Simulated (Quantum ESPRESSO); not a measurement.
# CrO2: valence-band photoemission, part 2 of 22

Aim: the valence spectrum of CrO2 from He I to hard X-rays, and which orbitals make each feature.

Quantum ESPRESSO 7.5; DFT, LDA, plane waves, ultrasoft GBRV pseudopotentials, scalar-relativistic (the session's first sound run).

So far: The starting structure; The base run: self-consistent run.

### 3. The base run: levels for the DOS

The levels for the density of states are solved on the fixed potential, without another SCF cycle.

Input file nscf.in:

```
&control
  calculation = 'nscf'
  prefix = 'pes'
  outdir = './tmp'
  pseudo_dir = './pp'
  verbosity = 'high'
/
&system
  ibrav = 0
  nat = 6
  ntyp = 2
  ecutwfc = 40.0
  ecutrho = 200.0
  occupations = 'smearing'
  nbnd = 44
  smearing = 'fd'
  degauss = 0.00147
  nspin = 2
  starting_magnetization(1) = 0.214
/
&electrons
  conv_thr = 3.6e-08
  mixing_beta = 0.3
  electron_maxstep = 120
  diago_full_acc = .true.
/
ATOMIC_SPECIES
Cr 51.9961 cr_lda_v1.5.uspp.F.UPF
O 15.9990 o_lda_v1.2.uspp.F.UPF
CELL_PARAMETERS angstrom
 4.421000000 0.000000000 0.000000000
 0.000000000 4.421000000 0.000000000
 0.000000000 0.000000000 2.917000000
ATOMIC_POSITIONS crystal
Cr 0.500000000 0.500000000 0.500000000
Cr 0.000000000 0.000000000 0.000000000
O 0.801000000 0.199000000 0.500000000
O 0.699000000 0.699000000 0.000000000
O 0.199000000 0.801000000 0.500000000
O 0.301000000 0.301000000 0.000000000
K_POINTS automatic
8 8 12 0 0 0
```

Run with:

```sh
$ OMP_NUM_THREADS=1 mpirun -n 4 pw.x -nk 4 -in nscf.in > nscf.out
```

Log:

```text
[banner, memory and clock lines left out]
Program PWSCF v.7.5 starts

          URL

     Atomic positions and unit cell read from directory:
     ./tmp/pes.save/

     Message from routine setup:
     using ibrav=0 with symmetry is DISCOURAGED, use correct ibrav instead

     G-vector sticks info

     bravais-lattice index     =            0
     lattice parameter (alat)  =       8.3545  a.u.
     unit-cell volume          =     384.7460 (a.u.)^3
     number of atoms/cell      =            6
     number of atomic types    =            2
     number of electrons       =        52.00
     number of Kohn-Sham states=           44
     kinetic-energy cutoff     =      40.0000  Ry
     charge density cutoff     =     200.0000  Ry
     Exchange-correlation= SLA  PZ   NOGX NOGC
                           (   1   1   0   0   0   0   0)

     celldm(1)=   8.354479  celldm(2)=   0.000000  celldm(3)=   0.000000
     celldm(4)=   0.000000  celldm(5)=   0.000000  celldm(6)=   0.000000

     crystal axes: (cart. coord. in units of alat)
               a(1) = (   1.000000   0.000000   0.000000 )
               a(2) = (   0.000000   1.000000   0.000000 )
               a(3) = (   0.000000   0.000000   0.659805 )

     reciprocal axes: (cart. coord. in units 2 pi/alat)
               b(1) = (  1.000000  0.000000  0.000000 )
               b(2) = (  0.000000  1.000000  0.000000 )
               b(3) = (  0.000000  0.000000  1.515598 )

     PseudoPot. # 1 for Cr read from file:
     ./pp/cr_lda_v1.5.uspp.F.UPF
     Pseudo is Ultrasoft + core correction, Zval = 14.0
     Generated by new atomic code, or converted to UPF format
     Using radial grid of  857 points,  6 beta functions with:
                l(1) =   0
                l(2) =   0
                l(3) =   1
                l(4) =   1
                l(5) =   2
                l(6) =   2
     Q(r) pseudized with  8 coefficients,  rinner =    0.950   0.950   0.950
                                                       0.950   0.950

     PseudoPot. # 2 for O  read from file:
     ./pp/o_lda_v1.2.uspp.F.UPF
     Pseudo is Ultrasoft + core correction, Zval =  6.0
     Generated by new atomic code, or converted to UPF format
     Using radial grid of  737 points,  5 beta functions with:
                l(1) =   0
                l(2) =   0
                l(3) =   1
                l(4) =   1
                l(5) =   2
     Q(r) pseudized with  8 coefficients,  rinner =    0.900   0.900   0.900
                                                       0.900   0.900

     atomic species   valence    mass     pseudopotential
     Cr               14.00    51.99610     Cr( 1.00)
     O                 6.00    15.99900     O ( 1.00)

     Starting magnetic structure
     atomic species   magnetization
     Cr              0.214
     O               0.000

     16 Sym. Ops., with inversion, found ( 8 have fractional translation)

                                    s                        frac. trans.

      isym =  1     identity

 cryst.   s( 1) = (     1          0          0      )
                  (     0          1          0      )
                  (     0          0          1      )

 cart.    s( 1) = (  1.0000000  0.0000000  0.0000000 )
                  (  0.0000000  1.0000000  0.0000000 )
                  (  0.0000000  0.0000000  1.0000000 )

      isym =  2     180 deg rotation - cart. axis [0,0,1]

 cryst.   s( 2) = (    -1          0          0      )
                  (     0         -1          0      )
                  (     0          0          1      )

 cart.    s( 2) = ( -1.0000000  0.0000000  0.0000000 )
                  (  0.0000000 -1.0000000  0.0000000 )
                  (  0.0000000  0.0000000  1.0000000 )

      isym =  3     180 deg rotation - cart. axis [0,1,0]

 cryst.   s( 3) = (    -1          0          0      )    f =(  0.5000000 )
                  (     0          1          0      )       (  0.5000000 )
                  (     0          0         -1      )       (  0.5000000 )

 cart.    s( 3) = ( -1.0000000  0.0000000  0.0000000 )    f =(  0.5000000 )
                  (  0.0000000  1.0000000  0.0000000 )       (  0.5000000 )
                  (  0.0000000  0.0000000 -1.0000000 )       (  0.3299027 )

      isym =  4     180 deg rotation - cart. axis [1,0,0]

 cryst.   s( 4) = (     1          0          0      )    f =(  0.5000000 )
                  (     0         -1          0      )       (  0.5000000 )
                  (     0          0         -1      )       (  0.5000000 )

 cart.    s( 4) = (  1.0000000  0.0000000  0.0000000 )    f =(  0.5000000 )
                  (  0.0000000 -1.0000000  0.0000000 )       (  0.5000000 )
                  (  0.0000000  0.0000000 -1.0000000 )       (  0.3299027 )

      isym =  5     180 deg rotation - cart. axis [1,1,0]

 cryst.   s( 5) = (     0          1          0      )
                  (     1          0          0      )
                  (     0          0         -1      )

 cart.    s( 5) = (  0.0000000  1.0000000  0.0000000 )
                  (  1.0000000  0.0000000  0.0000000 )
                  (  0.0000000  0.0000000 -1.0000000 )

      isym =  6     180 deg rotation - cart. axis [1,-1,0]

 cryst.   s( 6) = (     0         -1          0      )
                  (    -1          0          0      )
                  (     0          0         -1      )

 cart.    s( 6) = (  0.0000000 -1.0000000  0.0000000 )
                  ( -1.0000000  0.0000000  0.0000000 )
                  (  0.0000000  0.0000000 -1.0000000 )

      isym =  7      90 deg rotation - cart. axis [0,0,-1]

 cryst.   s( 7) = (     0         -1          0      )    f =(  0.5000000 )
                  (     1          0          0      )       (  0.5000000 )
                  (     0          0          1      )       (  0.5000000 )

 cart.    s( 7) = (  0.0000000  1.0000000  0.0000000 )    f =(  0.5000000 )
                  ( -1.0000000  0.0000000  0.0000000 )       (  0.5000000 )
                  (  0.0000000  0.0000000  1.0000000 )       (  0.3299027 )

      isym =  8      90 deg rotation - cart. axis [0,0,1]

 cryst.   s( 8) = (     0          1          0      )    f =(  0.5000000 )
                  (    -1          0          0      )       (  0.5000000 )
                  (     0          0          1      )       (  0.5000000 )

 cart.    s( 8) = (  0.0000000 -1.0000000  0.0000000 )    f =(  0.5000000 )
                  (  1.0000000  0.0000000  0.0000000 )       (  0.5000000 )
                  (  0.0000000  0.0000000  1.0000000 )       (  0.3299027 )

      isym =  9     inversion

 cryst.   s( 9) = (    -1          0          0      )
[...]
27.5971  29.0998  29.0998  29.1660

     occupation numbers
     1.0000   1.0000   1.0000   1.0000   1.0000   1.0000   1.0000   1.0000
     1.0000   1.0000   1.0000   1.0000   1.0000   1.0000   1.0000   1.0000
     1.0000   1.0000   1.0000   1.0000   1.0000   1.0000   1.0000   1.0000
     1.0000   1.0000   1.0000   1.0000   1.0000   0.0000   0.0000   0.0000
     0.0000   0.0000   0.0000   0.0000   0.0000   0.0000   0.0000   0.0000
     0.0000   0.0000   0.0000   0.0000

          k = 0.0000 0.0000 0.1263 (  1639 PWs)   bands (ev):

   -62.3801 -62.3745 -34.1224 -34.1224 -33.9895 -33.9895 -33.9310 -33.9152
    -9.0954  -7.3289  -6.9222  -6.9222   2.7728   3.4145   3.8697   4.9133
     4.9133   6.6006   6.6006   6.6225   8.1383   8.6456   8.6456   9.2498
     9.3829   9.4574   9.6193   9.8264   9.8264  11.6600  11.6812  13.8751
    13.8751  15.0289  17.9651  21.2477  21.2477  23.9990  24.6577  25.3578
    27.5006  28.6954  28.9324  29.0260

     occupation numbers
     1.0000   1.0000   1.0000   1.0000   1.0000   1.0000   1.0000   1.0000
[...]
0.0000   0.0000   0.0000   0.0000

          k = 0.0000 0.0000 0.2526 (  1643 PWs)   bands (ev):

[...]
27.2726  27.7635  28.2777  28.7747

     occupation numbers
[...]
0.0000   0.0000   0.0000   0.0000

          k = 0.0000 0.0000 0.3789 (  1655 PWs)   bands (ev):

[...]
26.8575  27.0405  27.6198  28.3281

     occupation numbers
[...]
0.0000   0.0000   0.0000   0.0000

          k = 0.0000 0.0000 0.5052 (  1659 PWs)   bands (ev):

[...]
26.3783  26.8512  27.2236  27.7880

     occupation numbers
[...]
0.0000   0.0000   0.0000   0.0000

          k = 0.0000 0.0000 0.6315 (  1639 PWs)   bands (ev):

[...]
26.5390  26.6809  27.3317  27.3317

     occupation numbers
[...]
0.0000   0.0000   0.0000   0.0000

          k = 0.0000 0.0000-0.7578 (  1644 PWs)   bands (ev):

[...]
26.5642  26.5642  27.1421  27.1421

     occupation numbers
[...]
0.0000   0.0000   0.0000   0.0000

          k = 0.0000 0.1250 0.0000 (  1635 PWs)   bands (ev):

[...]
27.5252  28.9938  29.1962  29.3132

     occupation numbers
[...]
0.0000   0.0000   0.0000   0.0000

          k = 0.0000 0.1250 0.1263 (  1643 PWs)   bands (ev):

[...]
occupation numbers
[...]
k = 0.0000 0.1250 0.2526 (  1651 PWs)   bands (ev):

[...]
occupation numbers
[...]
k = 0.0000 0.1250 0.3789 (  1646 PWs)   bands (ev):

[...]
occupation numbers
[...]
k = 0.0000 0.1250 0.5052 (  1652 PWs)   bands (ev):

[...]
occupation numbers
[...]
k = 0.0000 0.1250 0.6315 (  1643 PWs)   bands (ev):

[...]
occupation numbers
[...]
k = 0.0000 0.1250-0.7578 (  1638 PWs)   bands (ev):

[...]
occupation numbers
[...]
k = 0.0000 0.2500 0.0000 (  1637 PWs)   bands (ev):

[...]
occupation numbers
[...]
k = 0.0000 0.2500 0.1263 (  1638 PWs)   bands (ev):

[...]
occupation numbers
[...]
k = 0.0000 0.2500 0.2526 (  1650 PWs)   bands (ev):

[...]
k = 0.0000 0.2500 0.3789 (  1647 PWs)   bands (ev):

[...]
k = 0.0000 0.2500-0.7578 (  1638 PWs)   bands (ev):

[...]
k = 0.0000 0.3750-0.7578 (  1630 PWs)   bands (ev):

[...]
k = 0.0000-0.5000 0.0000 (  1660 PWs)   bands (ev):

[...]
k = 0.0000-0.5000 0.1263 (  1650 PWs)   bands (ev):

[...]
k = 0.0000-0.5000 0.2526 (  1654 PWs)   bands (ev):

[...]
k = 0.0000-0.5000 0.3789 (  1656 PWs)   bands (ev):

[...]
k = 0.0000-0.5000 0.5052 (  1636 PWs)   bands (ev):

[...]
k = 0.0000-0.5000 0.6315 (  1640 PWs)   bands (ev):

[...]
k = 0.0000-0.5000-0.7578 (  1628 PWs)   bands (ev):

[...]
k = 0.1250 0.1250-0.7578 (  1630 PWs)   bands (ev):

[...]
k = 0.1250 0.2500-0.7578 (  1650 PWs)   bands (ev):

[...]
k = 0.1250 0.3750-0.7578 (  1634 PWs)   bands (ev):

[...]
k = 0.1250-0.5000 0.0000 (  1656 PWs)   bands (ev):

[...]
k = 0.1250-0.5000 0.1263 (  1654 PWs)   bands (ev):

[...]
k = 0.1250-0.5000 0.2526 (  1654 PWs)   bands (ev):

[...]
k = 0.1250-0.5000 0.3789 (  1636 PWs)   bands (ev):

[...]
k = 0.1250-0.5000 0.5052 (  1638 PWs)   bands (ev):

[...]
k = 0.1250-0.5000 0.6315 (  1636 PWs)   bands (ev):

[...]
k = 0.1250-0.5000-0.7578 (  1624 PWs)   bands (ev):

[...]
k = 0.2500 0.2500-0.7578 (  1640 PWs)   bands (ev):

[...]
26.2946  26.4076  26.538
[... cut ...]
[...]
k =-0.5000-0.5000 0.5052 (  1632 PWs)   bands (ev):

[...]
k =-0.5000-0.5000 0.6315 (  1624 PWs)   bands (ev):

[...]
k =-0.5000-0.5000-0.7578 (  1632 PWs)   bands (ev):

[...]
------ SPIN DOWN ----------

[...]
k = 0.0000 0.0000-0.7578 (  1644 PWs)   bands (ev):

[...]
k = 0.0000 0.1250 0.3789 (  1646 PWs)   bands (ev):

[...]
occupation numbers
[...]
k = 0.0000 0.1250 0.5052 (  1652 PWs)   bands (ev):

[...]
occupation numbers
[...]
k = 0.0000 0.1250 0.6315 (  1643 PWs)   bands (ev):

[...]
occupation numbers
[...]
k = 0.0000 0.1250-0.7578 (  1638 PWs)   bands (ev):

[...]
occupation numbers
[...]
k = 0.0000 0.2500 0.0000 (  1637 PWs)   bands (ev):

[...]
27.8164  29.2683  29.6603  29.8652

     occupation numbers
[...]
0.0000   0.0000   0.0000   0.0000

          k = 0.0000 0.2500 0.1263 (  1638 PWs)   bands (ev):

[...]
27.7577  28.8288  28.9456  29.8639

     occupation numbers
[...]
0.0000   0.0000   0.0000   0.0000

          k = 0.0000 0.2500 0.2526 (  1650 PWs)   bands (ev):

[...]
27.6020  27.6645  28.2995  29.1419

     occupation numbers
[...]
0.0000   0.0000   0.0000   0.0000

          k = 0.0000 0.2500 0.3789 (  1647 PWs)   bands (ev):

[...]
26.6191  27.4372  27.7490  28.3132

     occupation numbers
[...]
1.0000   1.0000   1.0000   1.0000   1.0000   1.0000   1.0000   1.0000
     1.0000   1.0000   1.0000   1.0000   1.0000   1.0000   1.0000   1.0000
     0.0000   0.0000   0.0000   0.0000   0.0000   0.0000   0.0000   0.0000
     0.0000   0.0000   0.0000   0.0000   0.0000   0.0000   0.0000   0.0000
     0.0000   0.0000   0.0000   0.0000

          k = 0.0000 0.2500 0.5052 (  1653 PWs)   bands (ev):

   -60.1609 -60.1586 -32.1555 -32.1555 -31.8209 -31.8208 -31.7783 -31.7716
    -8.0493  -7.2778  -7.1780  -7.1075   4.3221   4.5326   4.7561   4.8713
     5.4667   5.5632   6.1480   6.8535   6.9694   7.6911   7.8799   8.5272
    11.0858  11.8891  12.0868  12.2989  12.5911  12.7171  13.8131  13.909
```

Wall time 39 s (4 MPI ranks of Arm Neoverse V1, shared host); 2.6 min of CPU time.

(Part 2 of 22 ends here.)

[Logs are printed without paths, hosts, clocks, repeated set-up lines and the standing remarks that a program may print on its own settings, such as how far it seeks lower states.]

[Hosts, paths, dates, database ids (printed as entryN), source tags and the programs' standing remarks are cut or masked in the printed files.]

[Maps of the electrostatic potential energy from the unnamed code leave out the sawtooth potential of an applied field or a dipole correction, so their vacuum need not be flat; work functions include it.]

[Peak lists hold at most the 14 tallest peaks of each spectrum; further lines can be left out.]
